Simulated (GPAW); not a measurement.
Records of electronic-structure calculations.

```cif
data_labr2
_symmetry_space_group_name_H-M 'P 1'
_symmetry_Int_Tables_number 1
_cell_length_a 4.1504
_cell_length_b 4.1504
_cell_length_c 21.8052
_cell_angle_alpha 90.000
_cell_angle_beta 90.000
_cell_angle_gamma 120.000
_cell_volume 325.29
loop_
_atom_site_label
_atom_site_type_symbol
_atom_site_fract_x
_atom_site_fract_y
_atom_site_fract_z
_atom_site_occupancy
Br1 Br 0.33333 0.66667 0.41275 1
La2 La 0.00000 0.00000 0.50000 1
Br3 Br 0.33333 0.66667 0.58726 1
_calc_subject '2H-LaBr2 monolayer: work function by functional and basis'
_calc_method 'GPAW, PAW setups; slab in vacuum (and 2 further levels or steps)'
_calc_program 'GPAW 26.7.0'
_calc_settings_of_one_run 'mode pw, cutoff 400 eV, PBE, k mesh (9, 9), fermi-dirac smearing, smearing width 0.05 eV, nbands 160, dipole on, probe 6.8 Å, vac 9 Å'
_calc_cost '10 runs, 19 min in all on 1 thread of Intel Xeon Platinum 8175M at 2.50GHz (Skylake/Cascade Lake), shared host (the runs of this entry)'
_calc_notes 'The cell holds an odd number of electrons, so without spin polarisation it must come out metallic and without a moment, whatever its true state. The layer’s cell and atoms come from the relaxation; spin-orbit coupling and temperature are left out.'
_calc_work_function_upper_and_lower_face '3.983 and 3.991 eV'
_calc_dipole_along_the_normal '6.0e-4 e Å'
```

[Logs are printed without paths, hosts, clocks, repeated set-up lines and the standing remarks that a program may print on its own settings, such as how far it seeks lower states.]

[Hosts, paths, dates, database ids (printed as entryN), source tags and the programs' standing remarks are cut or masked in the printed files.]
